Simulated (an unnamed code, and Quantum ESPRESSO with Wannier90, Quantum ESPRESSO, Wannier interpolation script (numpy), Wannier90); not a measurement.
# 2H PtSeTe monolayer in the unnamed code and in Quantum ESPRESSO with Wannier90

The same cell of 2H PtSeTe monolayer goes through two programs. Which numbers are robust?

Calculated with the unnamed code, and Quantum ESPRESSO with Wannier90; PBE, plane waves, spinors with spin–orbit coupling; Wannier interpolation.

## 1. Starting point

The cell holds 3 atoms: 1 Pt, 1 Se and 1 Te. Cell: a = 3.376 Å, b = 3.376 Å, c = 16.430 Å, α = 90.0°, β = 90.0°, γ = 120.0°. own sheet built from covalent radii, 13 A of vacuum; start for a relaxation. Vacuum lies along c.

As a file:

```cif
data_structure
_symmetry_space_group_name_H-M 'P 1'
_symmetry_Int_Tables_number 1
_cell_length_a 3.3761
_cell_length_b 3.3761
_cell_length_c 16.4300
_cell_angle_alpha 90.000
_cell_angle_beta 90.000
_cell_angle_gamma 120.000
_cell_volume 162.18
loop_
_atom_site_label
_atom_site_type_symbol
_atom_site_fract_x
_atom_site_fract_y
_atom_site_fract_z
_atom_site_occupancy
Pt1 Pt 0.00000 0.00000 0.50543 1
Se2 Se 0.33333 0.66667 0.60156 1
Te3 Te 0.33333 0.66667 0.39302 1
```

 

## 2. Coarse relaxation

The built sheet is only a guess, so atoms and in-plane cell are relaxed first, cheaply: no spin–orbit coupling and a coarse mesh. The height of the cell is held.

File input.yaml:

```yaml
crystal:
  lattice:
    - [3.3761, 0.0, 0.0]
    - [-1.68805, 2.923788, 0.0]
    - [0.0, 0.0, 16.43]
  atoms:
    - { symbol: Pt, position: [0.0, 0.0, 0.50542513] }
    - { symbol: Se, position: [0.33333333, 0.66666667, 0.60155846] }
    - { symbol: Te, position: [0.33333333, 0.66666667, 0.39301641] }
kpoints:
  mp_grid: { grid: [6, 6, 1] }
scf:
  occupations: { method: fermi_dirac, width: 0.05 }
  max_iter: 100
hamiltonian:
  xc: pbe
relax:
  adjacent_minimum: "off"
  f_tol: 0.05
  max_steps: 40
  cell: { fix: [c, alpha, beta] }
```

Run with:

```sh
> dft run input.yaml --threads 4 --pin off --max-ram 10240MiB --backend cpu --events-out ev --progress --plain --runs-dir out
```

Numbers of over 12 decimals in the logs are rounded to 6 here.

The program printed:

```text
Engine: dft, aarch64-unknown-linux-gnu
Pseudopotentials: kind: paw
Pseudopotential: Pt, paw, valence charge 18, recommended cutoff 420 eV (normal), Pt.paw
Pseudopotential: Se, paw, valence charge 16, recommended cutoff 420 eV (normal), Se.paw
Pseudopotential: Te, paw, valence charge 16, recommended cutoff 420 eV (normal), Te.paw
Functional definition: PBE
  parameter kappa = 0.804
[...]
F+E_penalty+E_count = -24972.04101975 eV   max|allowed force component| = 1.560e-2 eV/Å   (the final SCF, on the basis selected at the relaxed cell)
  cell:  # Å, volume = 201.5171 Å³
    - [3.763326, 0, 0]
    - [-1.881663, 3.259136, 0]
    - [0, 0, 16.43]
  atoms:
    - { symbol: Pt, position: [-3.700743401630845e-17, -2.467162295326583e-17, 0.502428] }
    - { symbol: Se, position: [0.333333, 0.666667, 0.591061] }
    - { symbol: Te, position: [0.333333, 0.666667, 0.406511] }
[key lines of the parts left out:]
SCF converged after 7 iterations
Free energy (F): -24972.041020 eV
Fermi energy:    1.523202 eV
P = ⅓ Tr σ = 0.0391 GPa (0.391 kbar)
```

Run time: 16 s. Hardware: 4 threads of Arm Neoverse N1, shared host; peak memory 0.54 GiB.

Step by step:

```csv
step,energy less that of the first step (eV),largest force component (eV/Å),pressure (GPa),volume (Å³)
1,0.0000,0.7190,4.43,162.18
2,-0.2716,0.7880,-0.50,178.78
3,-0.4222,0.3440,-0.01,191.15
4,-0.4506,0.3106,0.22,198.70
5,-0.4569,0.1952,0.10,200.28
6,-0.4610,0.0091,-0.06,200.44
7,-0.4612,0.0014,-0.02,199.95
8*,-0.4702,0.0030,0.08,199.95
9,-0.4708,0.0156,0.04,201.52
10*,-0.4709,0.0156,0.04,201.52
```

Relaxation steps marked * repeat the geometry before them on a plane-wave basis chosen anew for their cell, so energy and pressure can jump there.

The run keeps the 6 symmetry operations that it works with, so distortions that break them were not tested.

```csv
cell as run,before,after,change
a (Å),3.376,3.763,+11.5 %
b (Å),3.376,3.763,+11.5 %
```

The atoms that moved most (Å, along periodic axes as changes of fractional coordinates times the final cell, across vacuum about the mean position):

```csv
atom,dx,dy,dz,length
Te3,0.000,0.000,0.222,0.222
Se2,0.000,0.000,-0.172,0.172
Pt1,0.000,0.000,-0.049,0.049
```

Final coordinates:

```xyz
3
Lattice="3.7633 0.0000 0.0000 -1.8817 3.2591 0.0000 0.0000 0.0000 16.4300" Properties=species:S:1:pos:R:3
Pt    0.0000    0.0000    8.2549
Se    0.0000    2.1728    9.7111
Te    0.0000    2.1728    6.6790
```

## 3. Relaxation

A finer mesh and a tighter force limit finish the relaxation; a new start also renews the basis for the changed cell.

File input.yaml:

```yaml
crystal:
  lattice:
    - [3.7633259166, 0.0, 0.0]
    - [-1.8816629583, 3.2591358465, 0.0]
    - [0.0, 0.0, 16.43]
  atoms:
    - { symbol: Pt, position: [0.0, 0.0, 0.502428145] }
    - { symbol: Se, position: [0.3333333333, 0.6666666667, 0.5910608545] }
    - { symbol: Te, position: [0.3333333333, 0.6666666667, 0.4065110006] }
kpoints:
  mp_grid: { grid: [7, 7, 1] }
scf:
  occupations: { method: fermi_dirac, width: 0.05 }
  max_iter: 100
hamiltonian:
  xc: pbe
relax:
  adjacent_minimum: "off"
  f_tol: 0.01
  max_steps: 60
  cell: { fix: [c, alpha, beta] }
```

The program printed:

```text
[...]
Crystal: 3 atoms, lattice volume = 201.517 Å³
Basis set: ecut = 420 eV, 3931 PW (Γ), exchange–correlation on 54×54×240 points (8 copies of the dense FFT grid, shifted against one another)
Bands: 30, of which v1, the nominal top of the filled ones, is band 25 counted from 1 (24 counted from 0)
Symmetry: 6 space group operations
[...]
k-points: 8 of 49 (time reversal used)
[...]
-0.000000      -0.000000      -0.000106
  P = ⅓ Tr σ = 0.0018 GPa (0.018 kbar)
--- Relaxed structure (5 steps of the walk, 5 accepted, 1 SCFs on fresh bases) ---
[...]
cell:  # Å, volume = 205.6258 Å³
    - [3.801497, 0, 0]
    - [-1.900749, 3.292193, 0]
    - [0, 0, 16.43]
  atoms:
    - { symbol: Pt, position: [0, -3.700743415524894e-17, 0.501371] }
    - { symbol: Se, position: [0.333333, 0.666667, 0.589771] }
    - { symbol: Te, position: [0.333333, 0.666667, 0.408858] }
[key lines of the parts left out:]
SCF converged after 7 iterations
Free energy (F): -24972.058884 eV
Fermi energy:    1.545568 eV
```

Run time: 11 s. Hardware: 4 threads; peak memory 0.55 GiB; 39 s of CPU time.

Step by step:

```csv
step,energy less that of the first step (eV),largest force component (eV/Å),pressure (GPa),volume (Å³)
1,0.0000,0.1352,0.00,201.52
2,-0.0025,0.1508,0.34,203.97
3,-0.0045,0.0540,-0.05,205.89
4,-0.0048,0.0129,0.01,205.57
5,-0.0048,0.0022,0.00,205.63
6*,-0.0051,0.0021,0.00,205.63
```

Relaxation steps marked * repeat the geometry before them on a plane-wave basis chosen anew for their cell, so energy and pressure can jump there.

The run keeps the 6 symmetry operations that it works with, so distortions that break them were not tested.

```csv
cell as run,before,after,change
a (Å),3.763,3.801,+1.0 %
b (Å),3.763,3.801,+1.0 %
```

The atoms that moved most (Å, along periodic axes as changes of fractional coordinates times the final cell, across vacuum about the mean position):

```csv
atom,dx,dy,dz,length
Te3,0.000,0.000,0.039,0.039
Se2,0.000,0.000,-0.021,0.021
Pt1,0.000,0.000,-0.017,0.017
```

The relaxed structure:

```cif
data_structure
_symmetry_space_group_name_H-M 'P 1'
_symmetry_Int_Tables_number 1
_cell_length_a 3.8015
_cell_length_b 3.8015
_cell_length_c 16.4300
_cell_angle_alpha 90.000
_cell_angle_beta 90.000
_cell_angle_gamma 120.000
_cell_volume 205.63
loop_
_atom_site_label
_atom_site_type_symbol
_atom_site_fract_x
_atom_site_fract_y
_atom_site_fract_z
_atom_site_occupancy
Pt1 Pt 0.00000 0.00000 0.50137 1
Se2 Se 0.33333 0.66667 0.58977 1
Te3 Te 0.33333 0.66667 0.40886 1
```

The relaxations use PAW potentials, the runs below norm-conserving ones.

## 4. SCF on spinors, the unnamed code

Without spin–orbit coupling the spin Hall conductivity of a non-magnetic crystal vanishes, so the run uses two-component states. It also sets the energy scale for the windows of the Wannier step. A path through the zone is solved too, as a test for the model.

File input.yaml:

```yaml
crystal:
  lattice:
    - [3.8014970618, 0.0, 0.0]
    - [-1.9007485309, 3.2921930279, 0.0]
    - [0.0, 0.0, 16.43]
  atoms:
    - { symbol: Pt, position: [0.0, 0.0, 0.5013714196] }
    - { symbol: Se, position: [0.3333333333, 0.6666666667, 0.5897710039] }
    - { symbol: Te, position: [0.3333333333, 0.6666666667, 0.4088575766] }
kpoints:
  mp_grid: { grid: [6, 6, 1] }
  band_path:
    path:
      - [0.0, 0.0, 0.0]
      - [0.5, 0.0, 0.0]
      - [0.3333333333, 0.3333333333, 0.0]
      - [0.0, 0.0, 0.0]
    npoints: 15
scf:
  occupations: { method: fermi_dirac, width: 0.05 }
  n_extra_bands: 8
  max_iter: 120
hamiltonian:
  xc: pbe
  pseudopotentials: { kind: nc_fr }
magnetization:
  noncollinear: true
  spin_orbit: true
basis:
  ecutwfc: 940.0
output:
  write_bands: true
  eigenvalues: true
checkpoint:
  write: ck
```

The program printed:

```text
Warning: basis.ecutwfc = 940 eV is below the records' recommended 1170.089609 eV, and the density's cutoff is lower with it unless basis.ecutrho_ratio is high enough to keep the records' density cutoff: compare with a run at a higher cutoff
[...]
k-point 0: bands = [... 46 lower, 1.8479, 1.8479, 2.0238, 2.0238, 2.5338, 2.5338, 3.0478, 3.0478, ... 4 higher]
  k-point 1: bands = [... 46 lower, 1.1068, 1.2222, 1.4903, 1.6375, 1.7252, 1.7410, 2.6323, 2.6974, ... 4 higher]
  k-point 2: bands = [... 46 lower, 0.0895, 0.1681, 0.6300, 0.6309, 2.0930, 2.1531, 2.8100, 2.8225, ... 4 higher]
  k-point 6: bands = [... 46 lower, -1.2206, -1.1688, 0.0745, 0.7894, 1.7874, 1.9139, 2.8022, 2.9676, ... 4 higher]
[key lines of the parts left out:]
SCF converged after 7 iterations
Magnetization: |M| = 0.0000 μB,  M = (+0.0000, +0.0000, +0.0000) μB
Free energy (F): -9707.761282 eV
Fermi energy:    1.621803 eV
```

It took 2.3 min on 4 threads; peak memory 2.9 GiB; 9.3 min of CPU time.

Numbers from this step:

```
Fermi energy : 1.622 eV
```

The run, held to time reversal, converged; its Fermi energy lies at 1.62 eV on this program's zero.

The cutoff lies under the one recommended for these potentials, to save time; total energies need not be converged at it.

## 5. Topological invariants

The run restarts from the converged density, follows the filled states over planes of the zone, and reads parities where the symmetry of the state allows it.

input.yaml, the sections that differ from step 4:

```yaml
kpoints:
  mp_grid: { grid: [6, 6, 1] }
checkpoint:
  read: ck
output:
  topological_invariants: true
# crystal, scf, hamiltonian, magnetization, basis: as in step 4
```

The program printed:

```text
[...]
Crystal: 3 atoms, lattice volume = 205.626 Å³
Basis set: ecut = 940 eV, 13487 PW (Γ)
Bands: 58, of which v1, the nominal top of the filled ones, is band 50 counted from 1 (49 counted from 0)
Symmetry: 6 space group operations + 6 with time reversal
[...]
k-points: 7 of 36 (time reversal used)
[...]
smallest direct gap kept (no minimum is searched for): 0.0091 eV, known to 1.3e-3 eV, at k = (0.1094, 0.7656, 0.0000) in reciprocal vectors
  plane       ν
  k3 = 0      –   in a cell that reaches it, or an image of one, bands 50 and 51 are not found separated: smallest gap kept 0.0091 eV, known to 1.3e-3 eV, at k = (0.1094, 0.7656, 0.0000) in reciprocal vectors
[key lines of the parts left out:]
Converged-ψ floor refinement (derivative, response, wavefunction or occupation consumer): ⟨swp⟩=7.6  Hψ=3032  notcnv=0
SCF converged after 3 iterations
Magnetization: |M| = 0.0000 μB,  M = (+0.0000, +0.0000, +0.0000) μB
Free energy (F): -9707.761282 eV
Fermi energy:    1.621978 eV
```

Run time: 2.6 min. Hardware: 4 threads; peak memory 4.7 GiB.

Planes of the zone:

```csv
normal,place,result
b3,centre,bands touch or are unresolved
```

The lowest 50 bands and the next ones touch, or come too close for this mesh to tell, so no index of the whole zone is read.

## 6. The Wannier set

Hall sums need up to millions of k-points, far too many to solve directly. Wannier functions carry the Hamiltonian from a coarse mesh to any point. States in the frozen window are kept exactly on the mesh, and the wide outer window gives the s and p orbitals states to project on.

Trial orbitals: Pt 6s, Pt 5d, Se 4s, Se 4p, Te 5s and Te 5p (28 spinor functions). The windows are counted from the Fermi energy of the run before: outer to 10.0 eV above it, frozen to 2.0 eV.

input.yaml, the sections that differ from step 5:

```yaml
checkpoint:
  read: ck
  post_process_only: true
output:
  wannier:
    kmesh: [4, 4, 1]
    projections:
      - { species: Pt, l: s, shell: 6 }
      - { species: Pt, l: d, shell: 5 }
      - { species: Se, l: s, shell: 4 }
      - { species: Se, l: p, shell: 4 }
      - { species: Te, l: s, shell: 5 }
      - { species: Te, l: p, shell: 5 }
    seedname: w
    disentanglement:
      window: [-12.95, 11.62]
      frozen_window: [-12.95, 3.66]
      conv_tol: 1.0e-07
      mix: 1.0
    minimise: true
    conv_tol: 1.0e-05
    max_iter: 1500
    write_tb: true
# crystal, kpoints, scf, hamiltonian, magnetization, basis: as in step 5
```

The program printed:

```text
[...]
Crystal: 3 atoms, lattice volume = 205.626 Å³
Basis set: ecut = 940 eV, 13487 PW (Γ)
Bands: 58, of which v1, the nominal top of the filled ones, is band 50 counted from 1 (49 counted from 0)
Symmetry: 6 space group operations + 6 with time reversal
[...]
k-points: 7 of 36 (time reversal used)
Projection manifold: j_resolved (fully-relativistic pseudo-atomic orbitals)
[...]
WARN: <dir> 242 periodic images of 242 elements of H(R) lie 4.88e-4 to 1.95e-3 Å beyond their element's nearest image, near the 9.77e-4 Å window within which an element is shared among its images; whether they share it moves the interpolated H(k) by 4.8e-2 eV (Frobenius norm, root mean square over the Brillouin zone); at the model's own mesh points H(k) does not change
[key lines of the parts left out:]
Magnetization: |M| = 0.0000 μB,  M = (+0.0000, +0.0000, +0.0000) μB
Free energy (F): -9707.761282 eV
Fermi energy:    1.621803 eV
```

Run time: 3.3 min. Hardware: 4 threads; peak memory 2.8 GiB.

Numbers from this step:

```yaml
gauge_invariant_spread: 35.10 Å²
total_spread: 41.31 Å²
line_searches_of_the_spread: 40
subspace_iterations: 87
```

The run warns that some states missed the solver's threshold; the test on the path below shows whether that reached the model.

## 7. Sums over the zone

The spin Berry curvature peaks sharply where spin–orbit coupling splits states near the Fermi energy, so the sum is repeated on finer meshes, and a temperature smooths the occupation step.

A script picks the subspace from the projections, lowers the spread by a short descent, and takes spin and orbital operators from the orthonormalised projections. Pairs of states closer than 0.02 eV are damped in the spin and orbital sums (the key broadening serves the optics alone). Meshes are rounded to multiples of the Wannier mesh, and the results are averaged over the point group, which imposes its zeros and equalities. The tops of the windows are set anew from the energies on the Wannier mesh. The cell holds 16.4 Å along the normal, vacuum included. Logs give S/cm of that cell; tables and results give the sheet's conductance, and components with a current or field along the normal have no meaning.

File berry.in:

```
seed = w
model = projections
fermi_energy = 1.62180
temperature = 100
threads = 4
electrons = 22
meshes = 48 48 1  108 108 1  160 160 1
reduce_mesh = true
outer_window = -12.95 11.56
frozen_window = -12.95 3.91
subspace_iterations = 15
spread_steps = 150
start = atomic
broadening = 0.1
plane = -0.5 -0.5 -0.0  1 0 0  0 1 0
plane_points = 61
node_window = 0.2
node_mesh = 14
bands_file = bands.tsv
path = 0 0 0  0.5 -0 0  0.33333333 0.33333333 0  0 0 0
check_window = 1.5
```

Run with:

```sh
> python berry.py berry.in
```

The program printed:

```text
Wannier interpolation of Berry-phase quantities

 bands 80, functions 28, k-points 16 (4 4 1), neighbours 8
 states in the outer window: 46 to 51; frozen: 26 to 26
 subspace: Omega_I = 35.3327 A^2 after 15 iterations; least singular value of the projections 4.58e-01; spread descent 150 steps; share on the trial orbitals 0.9888
 total spread 42.0901 A^2
   n      centre (A)                     spread (A^2)
   1   -0.0001    0.0088    8.4536     2.8187
   2    0.0003    0.0091    8.4532     2.8226
   3   -0.0013    0.0032    8.2172     1.0596
   4    0.0011    0.0031    8.2171     1.0595
   5    0.0006   -0.0071    8.2209     1.0847
   6   -0.0003   -0.0070    8.2209     1.0847
[...]
sums are averaged over 12 operations of the point group (6 with time reversal)
 Fermi level of the model for 22 electrons at 100 K: 1.6820 eV (+60 meV from the typed one)

 bands on the path within 1.5 eV of the Fermi level: miss against the run's own, r.m.s. 29.0 meV, largest 115 meV (629 levels)
 model ready after 5 s

 anomalous Hall conductivity at the Fermi level (S/cm)
   mesh            T = 0: yz          zx          xy    |  T: yz          zx          xy       seconds   points summed
   48   48    1          0.0         0.0         0.0  |         0.0         0.0         0.0       1.7      2304
  108  108    1          0.0         0.0         0.0  |         0.0         0.0         0.0       1.0      1200
  160  160    1          0.0         0.0         0.0  |         0.0         0.0         0.0       1.9      2464
 mesh 48 48 1: spin Hall z:xy x:yz y:zx      73.2     -22.4     -20.8; orbital     750.1    -147.2      34.5; Nernst   0.000   0.000   0.000
 mesh 108 108 1: spin Hall z:xy x:yz y:zx      43.4     -22.3     -22.9; orbital     760.3    -148.1      19.6; Nernst   0.000   0.000   0.000
 mesh 160 160 1: spin Hall z:xy x:yz y:zx      52.0     -22.8     -21.3; orbital     763.4    -148.2      16.8; Nernst   0.000   0.000   0.000
 largest part removed by the averaging on the shifted mesh 48 48 1 (noise of model and mesh): ahc 14, shc 23, ohc 28

 at the Fermi level, T = 100 K: states below 21.999, density of states 2.173 /eV a cell
[...]
plasma energies xx yy zz (eV):    2.134    2.134    0.000
[...]
spin Hall conductivity ((hbar/e) S/cm); rows current, columns field
   x        48.7        0.0        0.0
             0.0      -48.7      -22.8
             0.0       21.3        0.0
   y         0.0      -48.7       22.8
           -48.7        0.0        0.0
           -21.3        0.0        0.0
   z         0.0       52.0        0.0
           -52.0        0.0        0.0
             0.0        0.0        0.0
 orbital (atom-centred) Hall conductivity ((hbar/e) S/cm); rows current, columns field
   x        19.3        0.0        0.0
             0.0      -19.3     -148.2
             0.0      -16.8        0.0
   y         0.0      -19.3      148.2
           -19.3        0.0        0.0
            16.8        0.0        0.0
   z         0.0      763.4        0.0
          -763.4        0.0        0.0
             0.0        0.0        0.0
 Berry curvature dipole D_ab:   0.0000  -0.0188   0.0000   0.0188   0.0000   0.0000   0.0000   0.0000   0.0000

[...]
curvature map on 61 x 61 points: largest |Omega| x y z (A^2)       50.2       55.7     1000.7

 touching points of neighbouring bands within 0.2 eV: 1 found (1 s; the search isn't exhaustive)
    k (fractional)              lower band  E-EF (eV)  Chern number
   0.0000   0.0000   0.0000       19       0.166 line or unresolved

 done after 12 s
```

Elapsed: 13 s, on 4 threads; peak memory 0.13 GiB; 27 s of CPU time.

Counting electrons on the dense mesh moves the Fermi energy by +60 meV from the typed one; the mesh and smearing of the self-consistent run and the miss of the model all enter. All sums of the script use the moved value.

The model follows the run's bands within 1.5 eV of the Fermi energy to 29 meV r.m.s. and 115 meV at worst, inside the 50 and 400 meV that were set as limits.

On the meshes from coarse to fine the spin Hall component z:xy at 100 K reads 0.310, 0.184 and 0.221 (hbar/e) e²/h. The last step changes it by about 17 %, so the sum is not converged.

T = 100 K, mesh [160, 160, 1]. Spin Hall conductivity, z:xy against shift of the Fermi energy, zero at the neutral filling:

shift of the Fermi energy (eV), spin Hall conductivity, z:xy ((hbar/e) e²/h) and a bar from the least value:
```
    -1.50       0.38 #####
    -1.40       0.33 ####
    -1.35       0.28 ####
    -1.25       0.28 ###
    -1.20       0.21 ###
    -1.10       0.20 ###
    -1.00       0.18 ##
    -0.95       0.19 ##
    -0.85       0.27 ###
    -0.75       0.34 ####
    -0.70       0.23 ###
    -0.60       0.10 ##
    -0.55       0.11 ##
    -0.45       0.16 ##
    -0.35       0.27 ###
    -0.30       0.35 ####
    -0.20       0.68 ########
    -0.10       0.90 ##########
    -0.05       0.48 ######
     0.00       0.22 ###
     0.05       0.41 #####
     0.10       0.59 #######
     0.20       0.86 ##########
     0.30       0.79 #########
     0.35       0.66 ########
     0.45       0.87 ##########
     0.55       1.01 ###########
     0.60       1.06 ############
     0.70       1.18 #############
     0.75       1.27 ##############
     0.85       1.82 ####################
     0.95       2.28 #########################
     1.00       2.73 ##############################
     1.10       2.08 #######################
     1.20       0.40 #####
     1.25       0.05 #
     1.35      -0.04 
     1.40      -0.04 
     1.50      -0.04
```

[end of part 1 of 2]

[Logs and program files are shortened in this print: banners, set-up blocks, solver, clock and traceback lines can be left out without a mark of their own.]

[Logs are printed without paths, hosts, clocks, repeated set-up lines and the standing remarks that a program may print on its own settings, such as how far it seeks lower states.]

[Hosts, paths, dates, database ids (printed as entryN), source tags and the programs' standing remarks are cut or masked in the printed files.]

[Where a cell is said to come from a database of computed structures, the database is the Materials Project.]

[Lattice constants of own cells that a recipe calls measured were typed without a cited source.]

[This study's Quantum ESPRESSO runs used version 7.5.]
